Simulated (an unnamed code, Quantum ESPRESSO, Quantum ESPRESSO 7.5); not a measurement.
# Evanescent states of MgSe, rock salt type, lattice constant set to 5.345 Å

Wanted: the complex band structure of MgSe, rock salt type, lattice constant set to 5.345 Å, as for a tunnel barrier.

Calculated with Quantum ESPRESSO 7.5; plane-wave DFT, PBE, PseudoDojo norm-conserving pseudopotentials (cross-check by the unnamed code with PAW datasets).

The structure was built from a prototype and need not be the compound's stable phase.

## Step 1: The structure

Symmetry: Fm-3m, No. 225, cubic system. The conventional cell has a = 5.345 Å, b = 5.345 Å, c = 5.345 Å, α = 90.00°, β = 90.00°, γ = 90.00°. Mg has 6 Se at 2.67 Å nearest. Se has 6 Mg at 2.67 Å nearest. Farther neighbours and most contacts between anions are not listed.

## Step 2: Ground state

pwcond needs a cell whose third axis lies along the current and stands perpendicular to the other two.

File scf.in:

```
&control
  prefix = 'scf'
  outdir = './out'
  pseudo_dir = './pseudo'
  calculation = 'scf'
  tprnfor = .true.
/
&system
  ibrav = 0
  nat = 4
  ntyp = 2
  ecutwfc = 78
  ecutrho = 312
  occupations = 'fixed'
  nbnd = 30
/
&electrons
  conv_thr = 1e-09
  mixing_beta = 0.6
  electron_maxstep = 120
/
ATOMIC_SPECIES
  Mg  24.3050  Mg.dojo-sr-pbe-0.4.1-standard.upf
  Se  78.9710  Se.dojo-sr-pbe-0.4.1-standard.upf
CELL_PARAMETERS angstrom
  3.77948574544210 0.00000000000000 0.00000000000000
  0.00000000000000 3.77948574544210 0.00000000000000
  0.00000000000000 0.00000000000000 5.34500000000000
ATOMIC_POSITIONS crystal
  Mg  0.000000000000 0.000000000000 0.000000000000
  Se  0.500000000000 0.500000000000 0.000000000000
  Mg  0.500000000000 0.500000000000 0.500000000000
  Se  0.000000000000 0.000000000000 0.500000000000
K_POINTS automatic
  6 6 6 0 0 0
```

Launch:

```
$ OMP_NUM_THREADS=1 mpirun -n 2 pw.x -nk 2 -in scf.in > scf.out
```

The runs that follow: complex band structure; complex band structure, with epsproj = 0.001; the same in the unnamed code; worked from the printed numbers. Settings of the main run: cutoff 78 Ry, fixed occupations, nbnd 30, SCF threshold 1.00e-9 Ry, dojo-sr-pbe-0.4.1-standard potentials, 6×6×6 k-mesh.

Q: Predict the smallest κ at mid-gap among the four k points, at the zone centre; and peak of the smallest κ in the stop band at the zone centre.

With a gap of 1.91 eV on the mesh, the smallest κ at mid-gap among the four k points, at the zone centre is 0.169 Å⁻¹ (PBE, PseudoDojo norm-conserving). For a barrier with the Fermi level at mid-gap the slowest state found, at the zone centre, loses a factor of ten in probability every 6.8 Å or so. Stop bands away from the zone centre are mostly wider than the gap, so their peaks can lie above the conduction bottom.

| Item | Value |
| --- | --- |
| smallest κ at mid-gap among the four k points, at the zone centre | 0.169 Å⁻¹ |
| peak of the smallest κ in the stop band at the zone centre | 0.180 Å⁻¹ |
| peak of the smallest κ in the stop band at (1/2, 0) | 0.282 Å⁻¹ |
| peak of the smallest κ in the stop band at (1/2, 1/2) | 0.278 Å⁻¹ |
| peak of the smallest κ in the stop band at (1/4, 0) | 0.304 Å⁻¹ |
| energy of the peak at the zone centre, over the highest filled level | 1.38 eV |
| peak at the zone centre by the unnamed code | 0.180 Å⁻¹ |

At the zone centre pwcond's peak is 0.180 and the unnamed code's 0.180 1/Å, 0 % apart. The cell is the a/√2 one, turned by 45°, with two primitive cells, so X along [001] folds onto kz = 0. A semilocal gap is too small, often by a third to a half and by more in narrow-gap crystals, so real barriers decay faster. Spin-orbit coupling is left out; depending on the atoms that carry the levels of interest, it can split and shift them by tens to hundreds of meV.

Measured cost (PBE, MgSe, 4 atoms), on shared hosts:

| program | run | k-mesh | cutoff | hardware | wall time |
| --- | --- | --- | --- | --- | --- |
| unnamed code | SCF and transmission | 6×6×6 | 420 eV | 2 threads of Arm Neoverse N1 | 40 s |

Each time is that of one step. Some steps read the files of earlier runs, which need not all be listed here.

[Logs are printed without paths, hosts, clocks, repeated set-up lines and the standing remarks that a program may print on its own settings, such as how far it seeks lower states.]

[Hosts, paths, dates, database ids (printed as entryN), source tags and the programs' standing remarks are cut or masked in the printed files.]

[Maps of the electrostatic potential energy from the unnamed code leave out the sawtooth potential of an applied field or a dipole correction, so their vacuum need not be flat; planar profiles and work functions include it.]
